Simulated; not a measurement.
## Ba5Sr3Si8 (Sr on 38 % of the Ba sites, one arrangement): unfolded bands

Aim: the bands of Ba5Sr3Si8 (Sr on 38 % of the Ba sites, one arrangement) unfolded onto the small cell's zone, to see what the second element does to them.

Calculated with an electronic-structure code; DFT, PBE, plane-wave PAW, default files, scalar-relativistic, in the first sound run; inputs show where later runs differ.

Report form: the programs' logs are mostly left out.

The structure was built from a prototype and need not be the compound's stable phase.

## Step 1: Set-up

The structure is monoclinic, space group Cm (No. 8). The conventional cell has a = 18.917 Å, b = 8.194 Å, c = 6.355 Å, α = 90.00°, β = 105.28°, γ = 90.00°. Nearest to Sr lie 7 Si at 3.34 to 3.49 Å. Ba has 7 Si at 3.34 to 3.49 Å nearest. Nearest to Ba lie 7 Si at 3.34 to 3.49 Å. Sr has 7 Si at 3.34 to 3.49 Å nearest. Ba has 7 Si at 3.34 to 3.49 Å nearest. It derives from BaSi. How the cell was made: substitutional alloy; site: Ba; solute: Sr; fraction 0.375; sites picked by the rule 'layered', which a small cell need not show; lattice typed at the start. Farther neighbours are not listed.

## Step 2: Relaxation

Atoms near a foreign or missing neighbour move off the ideal sites, so they are relaxed first.

Input file input.yaml:

```yaml
crystal:
  lattice:
    - [2.476875, 5.8521875, 0.0]
    - [0.0, 0.0, 8.19375]
    - [7.430625, -5.8521875, 4.096875]
  atoms:
    - { symbol: Sr, position: [0.79, 0.09, 0.07] }
    - { symbol: Sr, position: [0.79, 0.59, 0.07] }
    - { symbol: Ba, position: [0.29, 0.34, 0.57] }
    - { symbol: Ba, position: [0.29, 0.84, 0.57] }
    - { symbol: Ba, position: [0.71, 0.16, 0.43] }
    - { symbol: Sr, position: [0.71, 0.66, 0.43] }
    - { symbol: Ba, position: [0.21, 0.41, 0.93] }
    - { symbol: Ba, position: [0.21, 0.91, 0.93] }
    - { symbol: Si, position: [0.343, 0.0155, 0.219] }
    - { symbol: Si, position: [0.343, 0.5155, 0.219] }
    - { symbol: Si, position: [0.843, 0.2655, 0.719] }
    - { symbol: Si, position: [0.843, 0.7655, 0.719] }
    - { symbol: Si, position: [0.157, 0.2345, 0.281] }
    - { symbol: Si, position: [0.157, 0.7345, 0.281] }
    - { symbol: Si, position: [0.657, 0.4845, 0.781] }
    - { symbol: Si, position: [0.657, 0.9845, 0.781] }
kpoints:
  mp_grid: { grid: [6, 4, 4] }
scf:
  occupations: { method: fermi_dirac, width: 0.05 }
  n_extra_bands: 18
hamiltonian:
  xc: pbe
  pseudopotentials: { kind: paw }
output:
  forces: true
relax:
  f_tol: 0.04
  max_steps: 40
```

The run is started by

```console
$ dft run input.yaml --threads 4 --pin off --max-ram 12288MiB --backend cpu --events-out ev --progress --plain --runs-dir out
```

Wall time 67 s (4 threads of Intel Xeon Platinum 8375C at 2.90GHz (Ice Lake), shared host); peak memory 1.5 GiB; 4.2 min of CPU time.

Relaxation path:

```
step  energy less that of the first step (eV)  largest force component (eV/Å)
   1                                   0.0000                          0.3040
   2                                  -0.0823                          0.0640
   3                                  -0.0876                          0.0137
```

Forces are held to the 2 operations that the run works with; a distortion that breaks them can't arise in this run.

The atoms that moved most (Å):

```
atom      dx      dy      dz  length
 Sr6  -0.020  -0.115   0.000   0.117
 Sr1   0.014   0.082  -0.013   0.084
 Sr2   0.014   0.082   0.013   0.084
Si13  -0.033   0.056   0.000   0.065
 Ba8   0.008   0.061   0.000   0.061
 Ba4  -0.009  -0.057   0.005   0.058
 Ba3  -0.009  -0.057  -0.005   0.058
Si12   0.005  -0.048  -0.018   0.052
```

Final coordinates:

```cif
data_structure
_symmetry_space_group_name_H-M 'P 1'
_symmetry_Int_Tables_number 1
_cell_length_a 6.3548
_cell_length_b 8.1937
_cell_length_c 10.3076
_cell_angle_alpha 66.580
_cell_angle_beta 103.997
_cell_angle_gamma 90.000
_cell_volume 475.08
loop_
_atom_site_label
_atom_site_type_symbol
_atom_site_fract_x
_atom_site_fract_y
_atom_site_fract_z
_atom_site_occupancy
Sr1 Sr 0.80195 0.08941 0.06796 1
Sr2 Sr 0.80195 0.59263 0.06796 1
Ba3 Ba 0.28187 0.33865 0.57155 1
Ba4 Ba 0.28187 0.83981 0.57155 1
Ba5 Ba 0.71260 0.16094 0.42812 1
Sr6 Sr 0.69321 0.65854 0.43292 1
Ba7 Ba 0.21676 0.41102 0.92797 1
Ba8 Ba 0.21855 0.91089 0.92821 1
Si9 Si 0.34123 0.01300 0.21842 1
Si10 Si 0.34123 0.51858 0.21842 1
Si11 Si 0.83737 0.26641 0.72161 1
Si12 Si 0.83737 0.76198 0.72161 1
Si13 Si 0.16090 0.23734 0.27531 1
Si14 Si 0.15222 0.73493 0.28014 1
Si15 Si 0.65782 0.48277 0.78446 1
Si16 Si 0.66312 0.98310 0.78381 1
```

This step gave:

```
free energy             : -45473.9760 eV
energy at zero smearing : -45473.9558 eV
smearing term TS        : 0.04031 eV
Fermi energy            : 8.258 eV
symmetry operations     : 2
```

The relaxation ends 5.5 meV an atom lower, with a largest force component of 0.014 eV/Å.

## Step 3: Unfolding onto the small cell

The supercell folds the bands of 4 small cells together. Projecting each state on the small cell's wave vectors undoes that and gives the initial-state part of what angle-resolved photoemission maps, without matrix elements.

Input file input.yaml:

```yaml
crystal:
  lattice:
    - [2.476875, 5.8521875, 0.0]
    - [0.0, 0.0, 8.19375]
    - [7.430625, -5.8521875, 4.096875]
  atoms:
    - { symbol: Sr, position: [0.8019510578, 0.0894067697, 0.0679591238] }
    - { symbol: Sr, position: [0.8019510578, 0.5926341066, 0.0679591238] }
    - { symbol: Ba, position: [0.2818651311, 0.3386464085, 0.5715480628] }
    - { symbol: Ba, position: [0.2818651311, 0.8398055287, 0.5715480628] }
    - { symbol: Ba, position: [0.7125965676, 0.1609410996, 0.4281178008] }
    - { symbol: Sr, position: [0.693210667, 0.6585413258, 0.4329173485] }
    - { symbol: Ba, position: [0.2167607967, 0.411017043, 0.9279659139] }
    - { symbol: Ba, position: [0.2185535778, 0.9108932908, 0.9282134185] }
    - { symbol: Si, position: [0.3412257495, 0.0129991145, 0.2184240567] }
    - { symbol: Si, position: [0.3412257495, 0.5185768288, 0.2184240567] }
    - { symbol: Si, position: [0.837366651, 0.2664134215, 0.721605133] }
    - { symbol: Si, position: [0.837366651, 0.7619814455, 0.721605133] }
    - { symbol: Si, position: [0.1609018441, 0.2373431573, 0.2753136854] }
    - { symbol: Si, position: [0.1522248848, 0.7349312547, 0.2801374906] }
    - { symbol: Si, position: [0.6578170508, 0.482771894, 0.7844562119] }
    - { symbol: Si, position: [0.6631174325, 0.9830973111, 0.7838053778] }
kpoints:
  mp_grid: { grid: [6, 4, 4] }
scf:
  occupations: { method: fermi_dirac, width: 0.05 }
  n_extra_bands: 24
hamiltonian:
  xc: pbe
  pseudopotentials: { kind: paw }
output:
  forces: true
  stress: true
  efg: { contact_densities: true }
  dos:
    projected: true
    de: 0.05
    e_range: [-30, 12]
    method: { smearing: { sigma: 0.1, scheme: gaussian } }
  eigenstates:
    kpoints:
      - [0.0, 0.0, 0.0]
      - [0.08333333, 0.0, -0.08333333]
      - [0.16666667, 0.0, -0.16666667]
      - [0.25, 0.0, -0.25]
      - [0.33333333, 0.0, -0.33333333]
      - [0.41666667, 0.0, -0.41666667]
      # [... 34 more points ...]
      - [-0.46579717, 0.0, 0.1026085]
      - [0.5, 0.0, 0.0]
    e_range: [-9.0, 4.0]
    unfold: { supercell_matrix: [[0, 1, 0], [0, 0, 2], [2, 1, 1]] }
  write_density: true
  write_potential: true
  elf: true
  volumetric_format: npy
```

The job ended after 93 s (4 threads; peak memory 2.2 GiB; 6 min of CPU time).

Numbers from this step:

```
pressure                                       : 0.5809 GPa
zero of energy                                 : Fermi level
share of occupied states in no projected shell : 0.0334 of the occupied states in the window
DOS at the Fermi level                         : 4.795 states/eV/cell
```

A(k,E), total over k along the path and E. Zero: Fermi level.

Ten even steps from '_' (0.01 eV⁻¹) to '@' (4.32 eV⁻¹), each cell a mean:
```
**%%@@@@%%##====++++--::%%**++==::::--==--..__::++::__..--__
==--====--++##++::--##@@####++**..--==::==**++==--++--__--::
------++##----++****##%%--..::--**==________..______==::..@@
++======::..____..--::__----++--..__________________..++%%++
::--..____::__--++==--....--::--++--::______::++********++**
____--::__..**==..__..::--..__--==::::++****++::..__________
..::::==****==..______..::........--::..____________________
--::..::....::======--++==--::____--::______....----====::..
....--------::::------....::....::--++==++******==------++**
%%%%##******----::::------==%%**==--++++==----::____________
....______..----::::..__..--..--..__..++++++++******++====++
______________::----..::::______--::::______________::--::::
____________________::..__________..________________________
__________________....______________________________________
____________..::--::::--::..________________________________
------------::__________..::----::__________________________
__________________________________::________________________
____________________________________::______________________
____________________________________....________________....
______________________________________==********************
____________________________________::..____________________
__________________________________::..______________________
```
Columns: k along the path (Å⁻¹) from 0 to 3.84 (not evenly spaced); rows upwards: E (eV) from -8.7 to 3.25.

Peaks of A(k,E) at the labelled points: for each region the eleven nearest the zero at most, each over 6 % of that point's highest, and the highest may be left out; weight and spread sum the levels within three half widths or 0.3 eV, so near peaks share levels. Peaks of the spectral function, the first 40 of 67 rows:

```
  point  weight on  E (eV)  A (1/eV)  weight near the peak  rms spread of levels (eV)
      Γ      total   -5.06     3.897                 0.984                          0
      Γ      total   -2.06     4.778                 2.703                      0.122
      Γ      total   -1.84     5.534                 2.637                      0.111
      Γ      total   -1.34     1.274                 0.261                      0.028
      Γ      total   -0.64     3.933                 1.008                      0.034
      Γ      total    1.22     5.702                 1.948                       0.07
      Γ      total    2.14     3.797                 0.913                      0.031
      Γ      total    2.72     4.241                 1.159                      0.084
      Γ      total    3.26     4.477                 3.048                      0.146
      Y      total   -1.94     7.382                 1.964                      0.024
      Y      total    -1.5     0.758                 0.083                      0.086
      Y      total   -1.16     3.691                 0.904                      0.024
      Y      total    -0.8     0.738                 0.092                      0.067
      Y      total   -0.34     4.722                 1.945                      0.082
      Y      total    -0.2     4.686                 1.945                      0.082
      Y      total    1.72     6.647                 1.881                       0.04
      Y      total    2.08     4.097                 0.958                      0.023
      Y      total    2.78      4.66                 2.166                      0.117
      Y      total    3.02     4.866                 2.504                      0.163
    C_0      total   -4.52     3.839                 0.959                          0
    C_0      total      -3     3.855                 0.957                          0
    C_0      total   -2.16     4.068                 1.034                       0.03
    C_0      total    -1.1     4.515                  1.97                      0.109
    C_0      total   -0.96     4.461                 1.833                      0.077
    C_0      total    0.74     3.975                 1.664                      0.123
    C_0      total     0.9      3.39                 1.883                      0.158
    C_0      total    1.14     1.799                 0.972                      0.115
    C_0      total    1.86     4.856                 1.961                      0.096
    C_0      total    2.58     1.495                 1.066                      0.122
    C_0      total    2.88     4.934                  1.79                      0.076
SIGMA_0      total   -4.52     3.839                 0.959                          0
SIGMA_0      total      -3     3.855                 0.957                          0
SIGMA_0      total   -2.16     4.068                 1.034                       0.03
SIGMA_0      total    -1.1     4.515                  1.97                      0.109
SIGMA_0      total   -0.96     4.461                 1.833                      0.077
SIGMA_0      total    0.74     3.975                 1.664                      0.123
SIGMA_0      total     0.9      3.39                 1.883                      0.158
SIGMA_0      total    1.14     1.799                 0.972                      0.115
SIGMA_0      total    1.86     4.856                 1.961                      0.096
SIGMA_0      total    2.58     1.495                 1.066                      0.122
```

The DOS has structure finer than the step of the table below, so its rows give means over 1 eV, whole bins alone (the curve runs from -29.8 to 3.02 eV). Peaks (eV: height): total -27.9: 39.3, -17.8: 79.4, -13.2: 52.7, 2.8: 21.7; Si 3p -2.5: 10.6, -1.2: 12.3, 0.6: 3.60, 2.9: 3.22; Si 3s -8.9: 5.78, -8.1: 5.59, -7.4: 5.19, -5.5: 4.10; Ba 5d* 0.9: 5.23, 2.9: 9.40; Ba 5p -13.2: 50.8.

* holds the states left over by the projection beside any projected weight of its own, shared among the starred shells. DOS against E, zero at the Fermi level; means over each step; 7 of 12 lines; values in states/eV/cell:

```
E (eV)   total    Si 3p    Si 3s   Ba 5d*   Ba 5p   Sr 4d*    Ba 6s
   -29       0        0        0        0       0        0        0
   -28   10.00    0.259  0.00858        0  9.2e-4        0    0.150
   -27  5.6e-4   1.4e-5        0        0       0        0   9.3e-6
   -26       0        0        0        0       0        0        0
   -25       0        0        0        0       0        0        0
   -24       0        0        0        0       0        0        0
   -23       0        0        0        0       0        0        0
   -22       0        0        0        0       0        0        0
   -21       0        0        0        0       0        0        0
   -20       0        0        0        0       0        0        0
   -19       0        0        0        0       0        0        0
   -18    17.8    0.177   0.0348        0  0.0143        0   0.0495
   -17   0.172   1.0e-3   1.3e-4        0  5.9e-5        0   1.3e-4
   -16       0        0        0        0       0        0        0
   -15       0        0        0        0       0        0        0
   -14    6.76    0.217    0.138        0    6.29        0   0.0697
   -13    23.2    0.497    0.160        0    22.4        0    0.110
   -12       0        0        0        0       0        0        0
   -11       0        0        0        0       0        0        0
   -10  0.0197  0.00114   0.0125   4.0e-5       0   2.4e-5  0.00371
    -9    4.71    0.506     3.35   0.0130       0  0.00778    0.347
    -8    2.53    0.495     1.76   0.0123       0  0.00737   0.0901
    -7    2.48    0.641     1.67   0.0197       0   0.0118   0.0421
    -6    2.33    0.659     1.54   0.0259       0   0.0156   0.0262
    -5    3.79     1.08     2.22   0.0476       0   0.0286    0.197
    -4   0.431    0.272   0.0806  0.00444       0  0.00267   0.0294
    -3    7.73     5.94    0.334    0.141       0   0.0847    0.584
    -2    9.96     8.03    0.368    0.397       0    0.238    0.414
    -1    11.4     8.37    0.313    0.996       0    0.597    0.547
     0    7.28     2.67    0.333     2.06       0     1.24    0.530
     1    11.8     2.60    0.582     4.41       0     2.65    0.888
     2    10.7     1.96    0.581     4.27       0     2.56    0.731
```

Sums over each group's atoms; a table of it gives point samples, which can step over narrow peaks. The DOS of the group by E, zero at the Fermi level; 7 of 9 lines; values in states/eV:

```
E (eV)  Si: Si 3p  Si: Si 3s  Ba: Ba 5p  Ba: Ba 6s  Sr: Sr 5s  Ba: Ba 6p  Sr: Sr 5p
   -28      0.631     0.0208    0.00230      0.361      0.139          0          0
   -26          0          0          0          0          0          0          0
   -24          0          0          0          0          0          0          0
   -22          0          0          0          0          0          0          0
   -20          0          0          0          0          0          0          0
   -18      0.144     0.0310     0.0145     0.0511     0.0102          0          0
   -16          0          0          0          0          0          0          0
   -14     0.0155     0.0113      0.427    0.00450    0.00151          0     2.5e-4
   -12          0          0          0          0          0          0          0
   -10          0          0          0          0          0          0          0
    -8      0.733       2.57          0      0.127     0.0633      0.163     0.0216
    -6     0.0380     0.0807          0     7.2e-4     3.2e-4    0.00315     5.1e-4
    -4    0.00671     9.2e-5          0     8.0e-4     9.6e-4     4.7e-5     8.8e-6
    -2       8.88      0.276          0      0.322      0.193      0.198     0.0425
     0       1.55      0.233          0      0.377      0.312     0.0334    0.00592
     2       1.78      0.487          0      0.654      0.475     0.0241    0.00523
```

This run's widths, added to any smearing of the DOS itself: Gaussian 0.3 eV, Lorentzian 0.2 eV plus 0.05 an eV of depth. Intensity against binding energy, zero at the Fermi level; values in % of the maximum within 13 eV:

```
binding energy (eV)  21.2 eV  100 eV  600 eV  1486.7 eV  5414.7 eV
                  0     49.7    18.8    6.26       2.90       1.28
                  2     56.3    88.5    16.4       5.78       2.45
                  4     5.39    12.0    3.42       1.87       1.26
                  6     8.83    22.7    8.11       4.83       3.18
                  8     12.1    34.2    13.1       8.06       5.46
                 10     2.33    7.66    5.58       4.50       3.88
                 12        -    8.31    18.8       18.5       18.2
                 14        -    21.5    51.7       51.1       50.5
                 16        -    5.24    15.0       12.3       8.87
                 18        -    30.3     101       77.4       45.1
                 20        -    2.87    7.97       6.26       4.13
                 22        -    1.62    3.02       2.48       2.06
                 24        -    2.19    2.59       2.24       2.47
                 26        -    6.80    5.97       5.36       7.21
                 28        -    41.1    33.5       30.4       43.0
```

[end of part 1 of 3]

[Logs are printed without paths, hosts, clocks, repeated set-up lines and the standing remarks that a program may print on its own settings, such as how far it seeks lower states.]

[Hosts, paths, dates, database ids (printed as entryN), source tags and the programs' standing remarks are cut or masked in the printed files.]

[Maps of the electrostatic potential energy from the program leave out the sawtooth potential of an applied field or a dipole correction, so their vacuum need not be flat; work functions include it.]
